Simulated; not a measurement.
## Simulated STM of Mo(100)-(2x1)-C, hollow site

What would an STM show on Mo(100)-(2x1)-C, hollow site at several biases?

Program: an electronic-structure code. Level of theory: plane-wave DFT, PBE, built-in PAW, in the first sound run; inputs show where later runs differ. Results are calculated unless marked as measured.

## (1) Starting point

The cell holds 11 atoms: 10 Mo and 1 C. Its edges and angles: a = 6.300 Å, b = 3.150 Å, c = 24.035 Å, α = 90.0°, β = 90.0°, γ = 90.0°. Vacuum lies along c.

## (2) Relaxation

The structure is relaxed first, because levels and dipoles at a surface follow the positions of the outer atoms.

Input file input.yaml:

```yaml
crystal:
  lattice:
    - [6.3, 0.0, 0.0]
    - [0.0, 3.15, 0.0]
    - [0.0, 0.0, 24.0350850291]
  atoms:
    - { symbol: Mo, position: [0.0, 0.0, 0.3536496746] }
    - { symbol: Mo, position: [0.5, 0.0, 0.3536496746] }
    - { symbol: Mo, position: [0.25, 0.5, 0.419178879] }
    - { symbol: Mo, position: [0.75, 0.5, 0.419178879] }
    - { symbol: Mo, position: [0.0, 0.0, 0.4847080834] }
    - { symbol: Mo, position: [0.5, 0.0, 0.4847080834] }
    - { symbol: Mo, position: [0.25, 0.5, 0.5502372879] }
    - { symbol: Mo, position: [0.75, 0.5, 0.5502372879] }
    - { symbol: Mo, position: [0.0, 0.0, 0.6157664923] }
    - { symbol: Mo, position: [0.5, 0.0, 0.6157664923] }
    - { symbol: C, position: [0.25, 0.5, 0.6463503254] }
kpoints:
  mp_grid: { grid: [5, 9, 1] }
hamiltonian:
  xc: pbe
scf:
  occupations: { method: fermi_dirac, width: 0.1 }
  convergence: { dr2_threshold: 1.0e-08 }
efield:
  axis: 3
  dipole_correction: true
  ramp_position: 0.97
  ramp_width: 0.06
relax:
  f_tol: 0.015
  max_steps: 90
  constraints: [{ sites: [0, 1, 2, 3] }]
output:
  write_potential: true
  write_density: true
  volumetric_format: npy
```

Command:

```console
$ dft run input.yaml --threads 4 --pin off --max-ram 6144MiB --backend cpu --events-out ev --progress --plain --runs-dir out
```

Numbers of over 12 decimals in the logs are rounded to 6 here.

What it wrote:

```text
Engine: dft, aarch64-unknown-linux-gnu
Pseudopotentials: kind: paw
Pseudopotential: Mo, paw, valence charge 14, recommended cutoff 420 eV (normal), Mo.paw
Pseudopotential: C, paw, valence charge 4, recommended cutoff 420 eV (normal), C.paw
Functional definition: PBE
  parameter kappa = 0.804
  parameter beta = 0.066725
  exchange = pbe_x(kappa = kappa, mu = beta*pi^2/3)
  correlation = pbe_c(beta = beta)
Crystal: 11 atoms, lattice volume = 476.976 Å³
Basis set: ecut = 420 eV, 9331 PW (Γ), exchange–correlation on 90×48×324 points (8 copies of the dense FFT grid, shifted against one another)
Bands: 87, of which v1, the nominal top of the filled ones, is band 72 counted from 1 (71 counted from 0)
Symmetry: 4 space group operations
Space group: Pmm2 (ITA 25), of the structure as read, at distance tolerance 7.8e-5 Å
k-points: 15 of 45
Non-local potential: Mo, projectors of the file, l = 0: 3, l = 1: 2, l = 2: 2, l = 3: 1
Non-local potential: C, projectors of the file, l = 0: 2, l = 1: 2, l = 2: 1
PAW form: soft (Blöchl's): semilocal exchange-correlation on the pseudo side does not see the compensation charge
PAW one-centre angular grid: Mo, 590 points (default); XC on 64 Gauss nodes
PAW one-centre angular grid: C, 110 points (default); XC on 64 Gauss nodes
Initial density: superposition of atomic densities (neutral atoms: chi_scale 0, normalization atom), corrected by the library's trained network
Initial wavefunctions: pseudopotential atomic-orbital guess
Functional: x = pbe(κ = 0.804, μ = 0.219515), c = pbe(β = 0.066725)
SCF iter   1: F=—  HF=-49803.417068 eV  |F-HF|=—  |Δ(HF+E_count)|=         —  Δρ=8.70e-3  dr2=2.57e0  ethr=1.77e-3  p=-0.104 e·Å  D=-3.94e-2 V/Å  ΔV_dip=0.95 eV  dr2_dipole=6.56e-1  V_vac-E_F(+/−)=4.90/3.95 eV  ⟨swp⟩=9.0  Hψ=6343  notcnv=0
efield: sawtooth ramp at fractional position 0.9700 (set: `efield.ramp_position`, or a place that a band, a saddle search or an elastic batch's reference lends), width 0.0600; the density the first Hamiltonian is built on has a dipole p = -0.104 e·Å; the dipole correction subtracts the counter field D = -3.94e-2 V/Å, which shifts the + side's vacuum level by +0.95 eV against the − side's; the planar-averaged density in the ramp window peaks in size at 1.2e-5 e/Å³
preconditioner: auto → LDOS  [metal: Δε(μ)=0.067 eV  Ē_g=3.964 eV  σ=0.100 eV  W_gap=0.16  n_scr=78 (ndim 8)  ℏωp=13.6 eV  f_vac=0.576  D(μ)=9.00/eV (n_scr^D=36)  β→1.0]
SCF iter   2: F=—  HF=-49803.367223 eV  |F-HF|=—  |Δ(HF+E_count)|=   4.98e-2  Δρ=5.58e-3  dr2=4.53e-1  ethr=1.77e-3  p=-0.085 e·Å  D=-3.22e-2 V/Å  ΔV_dip=0.77 eV  dr2_dipole=1.75e-2  V_vac-E_F(+/−)=4.73/3.95 eV  ⟨swp⟩=2.1  Hψ=1656  notcnv=0
SCF iter   3: F=—  HF=-49803.335416 eV  |F-HF|=—  |Δ(HF+E_count)|=   3.18e-2  Δρ=1.98e-3  dr2=4.29e-2  ethr=3.15e-4  p=-0.086 e·Å  D=-3.27e-2 V/Å  ΔV_dip=0.79 eV  dr2_dipole=1.77e-3  V_vac-E_F(+/−)=4.75/3.96 eV  ⟨swp⟩=2.8  Hψ=2038  notcnv=0
SCF iter   4: F=—  HF=-49803.331952 eV  |F-HF|=—  |Δ(HF+E_count)|=   3.46e-3  Δρ=4.51e-4  dr2=2.87e-3  ethr=2.98e-5  p=-0.085 e·Å  D=-3.24e-2 V/Å  ΔV_dip=0.78 eV  dr2_dipole=3.01e-4  V_vac-E_F(+/−)=4.74/3.96 eV  ⟨swp⟩=2.1  Hψ=1728  notcnv=0
SCF iter   5: F=—  HF=-49803.331853 eV  |F-HF|=—  |Δ(HF+E_count)|=   9.94e-5  Δρ=1.20e-4  dr2=1.39e-4  ethr=1.99e-6  p=-0.085 e·Å  D=-3.22e-2 V/Å  ΔV_dip=0.77 eV  dr2_dipole=2.29e-5  V_vac-E_F(+/−)=4.74/3.96 eV  ⟨swp⟩=2.6  Hψ=1875  notcnv=0
SCF iter   6: F=—  HF=-49803.331870 eV  |F-HF|=—  |Δ(HF+E_count)|=   1.69e-5  Δρ=5.11e-5  dr2=2.44e-5  ethr=9.66e-8  p=-0.084 e·Å  D=-3.20e-2 V/Å  ΔV_dip=0.77 eV  dr2_dipole=1.24e-6  V_vac-E_F(+/−)=4.74/3.97 eV  ⟨swp⟩=2.5  Hψ=1772  notcnv=0
SCF iter   7: F=—  HF=-49803.331915 eV  |F-HF|=—  |Δ(HF+E_count)|=   4.53e-5  Δρ=2.04e-5  dr2=5.50e-6  ethr=1.69e-8  p=-0.084 e·Å  D=-3.19e-2 V/Å  ΔV_dip=0.77 eV  dr2_dipole=1.44e-10  V_vac-E_F(+/−)=4.74/3.97 eV  ⟨swp⟩=2.3  Hψ=1817  notcnv=0
SCF iter   8: F=—  HF=-49803.332329 eV  |F-HF|=—  |Δ(HF+E_count)|=   4.14e-4  Δρ=6.74e-6  dr2=5.96e-7  ethr=3.82e-9  p=-0.084 e·Å  D=-3.18e-2 V/Å  ΔV_dip=0.76 eV  dr2_dipole=9.90e-9  V_vac-E_F(+/−)=4.74/3.97 eV  ⟨swp⟩=2.3  Hψ=1915  notcnv=0
SCF iter   9: F=—  HF=-49803.332329 eV  |F-HF|=—  |Δ(HF+E_count)|=   3.38e-7  Δρ=3.50e-6  dr2=1.62e-7  ethr=4.14e-10  p=-0.084 e·Å  D=-3.18e-2 V/Å  ΔV_dip=0.76 eV  dr2_dipole=4.91e-9  V_vac-E_F(+/−)=4.74/3.97 eV  ⟨swp⟩=3.3  Hψ=2375  notcnv=0
SCF iter  10: F=—  HF=-49803.332329 eV  |F-HF|=—  |Δ(HF+E_count)|=   6.83e-8  Δρ=1.60e-6  dr2=3.50e-8  ethr=1.13e-10  p=-0.084 e·Å  D=-3.17e-2 V/Å  ΔV_dip=0.76 eV  dr2_dipole=2.02e-12  V_vac-E_F(+/−)=4.74/3.97 eV  ⟨swp⟩=2.9  Hψ=2010  notcnv=0
SCF iter  11: F=-49803.332329 eV  HF=-49803.332329 eV  |F-HF|=2.22e-9  |Δ(HF+E_count)|=   1.17e-8  Δρ=5.28e-7  dr2=4.30e-9  ethr=6.94e-12  p=-0.084 e·Å  D=-3.17e-2 V/Å  ΔV_dip=0.76 eV  dr2_dipole=7.71e-11  V_vac-E_F(+/−)=4.74/3.97 eV  ⟨swp⟩=10.2  Hψ=9177  notcnv=0
SCF 1 converged in 11 iterations: F = -49803.332329 eV  dr2 = 4.30e-9
  greatest PAW one-centre occupation: 0.998 electrons in one spin orbital (limit 2), on the Mo atom at site 1 (counted from 0), in its partial waves of l = 0
relax step   1: F+E_penalty+E_count = -49803.33232921 eV  Δ(F+E_penalty+E_count) = +0.000e0 eV  max|allowed force component| = 2.577e0 eV/Å  Δτ_max = 0.0000 Å  (11 SCF iters, accepted)
Initial density: handed on by an earlier stage of this run
Initial wavefunctions: those handed on with the density
iter 1 solved again at ethr=7.12e-4 eV; its pass at ethr=3.10e-3 eV (dr2=1.03e0 eV) is discarded
SCF iter   1: F=—  HF=-49804.176308 eV  |F-HF|=—  |Δ(HF+E_count)|=         —  Δρ=1.21e-2  dr2=1.04e0  ethr=7.12e-4  p=-0.084 e·Å  D=-3.17e-2 V/Å  ΔV_dip=0.76 eV  dr2_dipole=8.53e-2  V_vac-E_F(+/−)=4.72/3.96 eV  ⟨swp⟩=2.1  Hψ=5198  notcnv=0
efield: sawtooth ramp at fractional position 0.9700 (set: `efield.ramp_position`, or a place that a band, a saddle search or an elastic batch's reference lends), width 0.0600; the density the first Hamiltonian is built on has a dipole p = -0.084 e·Å; the dipole correction subtracts the counter field D = -3.17e-2 V/Å, which shifts the + side's vacuum level by +0.76 eV against the − side's; the planar-averaged density in the ramp window peaks in size at 3.2e-6 e/Å³
preconditioner: auto → LDOS  [metal: Δε(μ)=0.024 eV  Ē_g=4.060 eV  σ=0.100 eV  W_gap=0.06  n_scr=78 (ndim 8)  ℏωp=13.6 eV  f_vac=0.577  D(μ)=10.37/eV (n_scr^D=40)  β→1.0]
[...]
SCF iter   8: F=—  HF=-49803.986361 eV  |F-HF|=—  |Δ(HF+E_count)|=   4.12e-4  Δρ=5.27e-6  dr2=3.59e-7  ethr=2.39e-9  p=-0.033 e·Å  D=-1.26e-2 V/Å  ΔV_dip=0.30 eV  dr2_dipole=6.82e-8  V_vac-E_F(+/−)=4.26/3.95 eV  ⟨swp⟩=2.3  Hψ=2103  notcnv=0
SCF iter   9: F=—  HF=-49803.986361 eV  |F-HF|=—  |Δ(HF+E_count)|=   1.02e-7  Δρ=2.23e-6  dr2=5.87e-8  ethr=2.49e-10  p=-0.033 e·Å  D=-1.27e-2 V/Å  ΔV_dip=0.30 eV  dr2_dipole=3.44e-9  V_vac-E_F(+/−)=4.26/3.95 eV  ⟨swp⟩=3.3  Hψ=2620  notcnv=0
SCF iter  10: F=-49803.986361 eV  HF=-49803.986361 eV  |F-HF|=8.04e-9  |Δ(HF+E_count)|=   3.29e-8  Δρ=8.45e-7  dr2=7.52e-9  ethr=6.94e-12  p=-0.033 e·Å  D=-1.27e-2 V/Å  ΔV_dip=0.31 eV  dr2_dipole=1.10e-10  V_vac-E_F(+/−)=4.26/3.95 eV  ⟨swp⟩=10.4  Hψ=9539  notcnv=0
SCF 3 converged in 10 iterations: F = -49803.986361 eV  dr2 = 7.52e-9
  greatest PAW one-centre occupation: 0.998 electrons in one spin orbital (limit 2), on the Mo atom at site 0 (counted from 0), in its partial waves of l = 0
relax step   3: F+E_penalty+E_count = -49803.98636117 eV  Δ(F+E_penalty+E_count) = +7.264e-3 eV  max|allowed force component| = 3.388e-1 eV/Å  Δτ_max = 0.1461 Å  (10 SCF iters, rejected (line search))
[...]
relax step   4: F+E_penalty+E_count = -49804.02051375 eV  Δ(F+E_penalty+E_count) = -2.689e-2 eV  max|allowed force component| = 8.408e-2 eV/Å  Δτ_max = 0.0715 Å  (10 SCF iters, accepted)
[...]
relax step   5: F+E_penalty+E_count = -49804.02089535 eV  Δ(F+E_penalty+E_count) = -3.816e-4 eV  max|allowed force component| = 5.427e-2 eV/Å  Δτ_max = 0.0148 Å  (8 SCF iters, accepted)
SCF iter   1: F=—  HF=-49804.020924 eV  |F-HF|=—  |Δ(HF+E_count)|=         —  Δρ=3.71e-4  dr2=9.78e-4  ethr=1.15e-5  p=-0.032 e·Å  D=-1.21e-2 V/Å  ΔV_dip=0.29 eV  dr2_dipole=1.90e-6  V_vac-E_F(+/−)=4.24/3.95 eV  ⟨swp⟩=2.0  Hψ=2123  notcnv=0
efield: sawtooth ramp at fractional position 0.9700 (set: `efield.ramp_position`, or a place that a band, a saddle search or an elastic batch's reference lends), width 0.0600; the density the first Hamiltonian is built on has a dipole p = -0.032 e·Å; the dipole correction subtracts the counter field D = -1.21e-2 V/Å, which shifts the + side's vacuum level by +0.29 eV against the − side's; the planar-averaged density in the ramp window peaks in size at 1.8e-6 e/Å³
preconditioner: auto → LDOS  [metal: Δε(μ)=0.010 eV  Ē_g=4.043 eV  σ=0.100 eV  W_gap=0.02  n_scr=78 (ndim 8)  ℏωp=13.6 eV  f_vac=0.579  D(μ)=10.17/eV (n_scr^D=40)  β→1.0]
SCF iter   2: F=—  HF=-49804.020876 eV  |F-HF|=—  |Δ(HF+E_count)|=   4.86e-5  Δρ=2.15e-4  dr2=5.44e-4  ethr=6.79e-7  p=-0.032 e·Å  D=-1.22e-2 V/Å  ΔV_dip=0.29 eV  dr2_dipole=7.49e-6  V_vac-E_F(+/−)=4.24/3.95 eV  ⟨swp⟩=2.4  Hψ=2265  notcnv=0
SCF iter   3: F=—  HF=-49804.020830 eV  |F-HF|=—  |Δ(HF+E_count)|=   4.61e-5  Δρ=8.19e-5  dr2=7.88e-5  ethr=3.78e-7  p=-0.032 e·Å  D=-1.21e-2 V/Å  ΔV_dip=0.29 eV  dr2_dipole=4.16e-7  V_vac-E_F(+/−)=4.24/3.95 eV  ⟨swp⟩=2.0  Hψ=1933  notcnv=0
SCF iter   4: F=—  HF=-49804.020844 eV  |F-HF|=—  |Δ(HF+E_count)|=   1.45e-5  Δρ=1.72e-5  dr2=2.34e-6  ethr=5.47e-8  p=-0.032 e·Å  D=-1.21e-2 V/Å  ΔV_dip=0.29 eV  dr2_dipole=2.88e-8  V_vac-E_F(+/−)=4.24/3.95 eV  ⟨swp⟩=2.7  Hψ=1892  notcnv=0
SCF iter   5: F=—  HF=-49804.021255 eV  |F-HF|=—  |Δ(HF+E_count)|=   4.10e-4  Δρ=4.46e-6  dr2=1.85e-7  ethr=1.62e-9  p=-0.032 e·Å  D=-1.21e-2 V/Å  ΔV_dip=0.29 eV  dr2_dipole=8.20e-9  V_vac-E_F(+/−)=4.24/3.95 eV  ⟨swp⟩=3.0  Hψ=2417  notcnv=0
SCF iter   6: F=—  HF=-49804.021255 eV  |F-HF|=—  |Δ(HF+E_count)|=   1.01e-7  Δρ=1.77e-6  dr2=3.00e-8  ethr=1.29e-10  p=-0.032 e·Å  D=-1.21e-2 V/Å  ΔV_dip=0.29 eV  dr2_dipole=1.77e-9  V_vac-E_F(+/−)=4.24/3.95 eV  ⟨swp⟩=2.1  Hψ=2023  notcnv=0
SCF iter   7: F=-49804.021255 eV  HF=-49804.021255 eV  |F-HF|=3.12e-9  |Δ(HF+E_count)|=   2.78e-8  Δρ=5.98e-7  dr2=3.28e-9  ethr=6.94e-12  p=-0.032 e·Å  D=-1.21e-2 V/Å  ΔV_dip=0.29 eV  dr2_dipole=4.95e-12  V_vac-E_F(+/−)=4.24/3.95 eV  ⟨swp⟩=10.2  Hψ=9480  notcnv=0
SCF 6 converged in 7 iterations: F = -49804.021255 eV  dr2 = 3.28e-9
relax step   6: F+E_penalty+E_count = -49804.02125470 eV  Δ(F+E_penalty+E_count) = -3.594e-4 eV  max|allowed force component| = 3.007e-3 eV/Å  Δτ_max = 0.0054 Å  (7 SCF iters, accepted)
NSCF: frozen V_eff on 15 k-points
the band table was solved once a step of the walk had ended and its energy, with any forces and stress, was formed, with the checks that follow a solve (5688 applications of the Hamiltonian). They found nothing against the state; the energy, forces and stress were not computed again (output.eigenvalues in the input reference)
SCF converged after 7 iterations
Free energy (F): -49804.021255 eV
Harris-Foulkes:  -49804.021255 eV  (|F-HF|=3.12e-9)
Internal energy: -49803.686587 eV  (E = F + TS)
E sigma→0 (E₀):  -49803.853921 eV
Entropy (-TS):   -0.334668 eV (-30.424 meV/atom)
Fermi energy:    4.417010 eV
Dipole field:    D = -0.012132 V/Å  (p = -0.031979 e·Å, saw-weighted, corrected)
Work function:   Φ+ = 4.2423 eV   Φ− = 3.9507 eV
Levels:          The Fermi level and band energies are counted from a zero that moves with the ramp; work functions are not
--- Per-component energies (eV) ---
  E_band       = -2871.390963
  E_kinetic    = 4477.952482
  E_local      = -176570.760777  (includes V_loc(G=0)·N_el)
  E_nonlocal   = 1458.525273
  E_hartree    = 85771.529782
  E_xc         = -1871.706461
  E_vxc        = -2334.302992  (∫ρ·V_xc dr)
  E_paw        = -32111.327990  (= ΣΔE_a)
  E_vpaw       = -1445.400204  (= ΣTr[D̂ρ^β])
  E_aug_tail   = 0.000440  (compensation charges beyond the density's cutoff)
  E_efield     = 0.000194  (sawtooth field / dipole correction)
  E_vefield    = -0.464385  (∫n·V_field dr)
  E_ewald      = 69042.100470
  E_smearing   = -0.334668  (= −TS)
  E_closure    = -0.000000  (closes the sum)
  Σ components = -49804.021255   (vs F -49804.021255, Δ=0.00e0)
--- Forces (eV/Å), atoms counted from 1 ---
  atom   1  Mo    -0.01830371     0.00000000     1.34739492
  atom   2  Mo     0.01830371     0.00000000     1.34739492
  atom   3  Mo    -0.00000000     0.00000000    -1.28087002
  atom   4  Mo    -0.00000000     0.00000000    -1.41886925
  atom   5  Mo     0.00091444     0.00000000     0.00300675
  atom   6  Mo    -0.00091444     0.00000000     0.00300675
  atom   7  Mo    -0.00000000     0.00000000    -0.00154525
  atom   8  Mo    -0.00000000     0.00000000    -0.00127808
  atom   9  Mo    -0.00032517     0.00000000     0.00003440
  atom  10  Mo     0.00032517     0.00000000     0.00003440
  atom  11  C      0.00000000     0.00000000     0.00164548
  max |Σ_I F_I| component: 4.50e-5 eV/Å
--- Band table (eV; the first three rows and the last of 15) ---
  k-point 0: bands = [... 68 lower, 3.7204, 3.8836, 4.2221, 4.2781, 4.2916, 4.3447, 4.3925, 4.5283, ... 11 higher]
  k-point 1: bands = [... 68 lower, 3.8241, 3.8335, 4.0544, 4.2316, 4.2954, 4.4146, 4.8364, 4.8720, ... 11 higher]
  k-point 2: bands = [... 68 lower, 3.6309, 3.8125, 4.0482, 4.3065, 4.7441, 4.8397, 4.9063, 4.9462, ... 11 higher]
  k-point 14: bands = [... 68 lower, 3.8464, 4.0402, 4.4127, 4.5097, 4.6982, 5.0441, 5.2064, 5.3391, ... 11 higher]
--- Relaxed structure (6 steps of the walk, 5 accepted, 0 SCFs on fresh bases) ---
  F+E_penalty+E_count = -49804.02125470 eV   max|allowed force component| = 3.007e-3 eV/Å
  atoms:
    - { symbol: Mo, position: [0.0, 0.0, 0.353650] }
    - { symbol: Mo, position: [0.500000, 0.0, 0.353650] }
    - { symbol: Mo, position: [0.250000, 0.500000, 0.419178879] }
    - { symbol: Mo, position: [0.750000, 0.500000, 0.419178879] }
    - { symbol: Mo, position: [-0.00623667, 0.0, 0.484755] }
    - { symbol: Mo, position: [0.506237, 0.0, 0.484755] }
    - { symbol: Mo, position: [0.250000, 0.500000, 0.545310] }
    - { symbol: Mo, position: [0.750000, 0.500000, 0.553033] }
    - { symbol: Mo, position: [0.020667, 0.0, 0.617085] }
    - { symbol: Mo, position: [0.479333, 0.0, 0.617085] }
    - { symbol: C, position: [0.250000, 0.500000, 0.634643] }
```

Elapsed: 93 s, on 4 threads of Arm Neoverse V2, shared host; peak memory 1.3 GiB; 6.1 min of CPU time.

Relaxation path:

```
step  energy less that of the first step (eV)  largest force component (eV/Å)
   1                                   0.0000                          2.5766
   2                                  -0.6613                          0.5661
   3                                  -0.6540                          0.3388
   4                                  -0.6882                          0.0841
   5                                  -0.6886                          0.0543
   6                                  -0.6889                          0.0030
```

Relaxation step 3 was tried and not accepted.

Forces are held to the 4 operations that the run works with; a distortion that breaks them can't arise in this run.

The atoms that moved most (Å):

```
atom      dx     dy      dz  length
 C11   0.000  0.000  -0.281   0.281
Mo10  -0.130  0.000   0.032   0.134
 Mo9   0.130  0.000   0.032   0.134
 Mo7   0.000  0.000  -0.118   0.118
 Mo8   0.000  0.000   0.067   0.067
 Mo5  -0.039  0.000   0.001   0.039
 Mo6   0.039  0.000   0.001   0.039
```

Final coordinates:

```cif
data_structure
_symmetry_space_group_name_H-M 'P 1'
_symmetry_Int_Tables_number 1
_cell_length_a 6.3000
_cell_length_b 3.1500
_cell_length_c 24.0351
_cell_angle_alpha 90.000
_cell_angle_beta 90.000
_cell_angle_gamma 90.000
_cell_volume 476.98
loop_
_atom_site_label
_atom_site_type_symbol
_atom_site_fract_x
_atom_site_fract_y
_atom_site_fract_z
_atom_site_occupancy
Mo1 Mo 0.00000 0.00000 0.35365 1
Mo2 Mo 0.50000 0.00000 0.35365 1
Mo3 Mo 0.25000 0.50000 0.41918 1
Mo4 Mo 0.75000 0.50000 0.41918 1
Mo5 Mo 0.99376 0.00000 0.48475 1
Mo6 Mo 0.50624 0.00000 0.48475 1
Mo7 Mo 0.25000 0.50000 0.54531 1
Mo8 Mo 0.75000 0.50000 0.55303 1
Mo9 Mo 0.02067 0.00000 0.61709 1
Mo10 Mo 0.47933 0.00000 0.61709 1
C11 C 0.25000 0.50000 0.63464 1
```

Numbers from this step:

* energy at zero smearing: -49803.8539 eV
* work function, upper face: 4.242 eV
* work function, lower face: 3.951 eV
* dipole along the normal: -0.03198 e·Å
* step between the vacuum levels: 0.2916 eV

The relaxation took 6 steps and lowered the energy by 0.69 eV; the largest force on the free atoms ends at 0.0030 eV/Å.

The work function of the upper face is 4.24 eV.

(Continued in part 2 of 3.)

[Logs are printed without paths, hosts, clocks, repeated set-up lines and the standing remarks that a program may print on its own settings, such as how far it seeks lower states.]

[Hosts, paths, dates, database ids (printed as entryN), source tags and the programs' standing remarks are cut or masked in the printed files.]
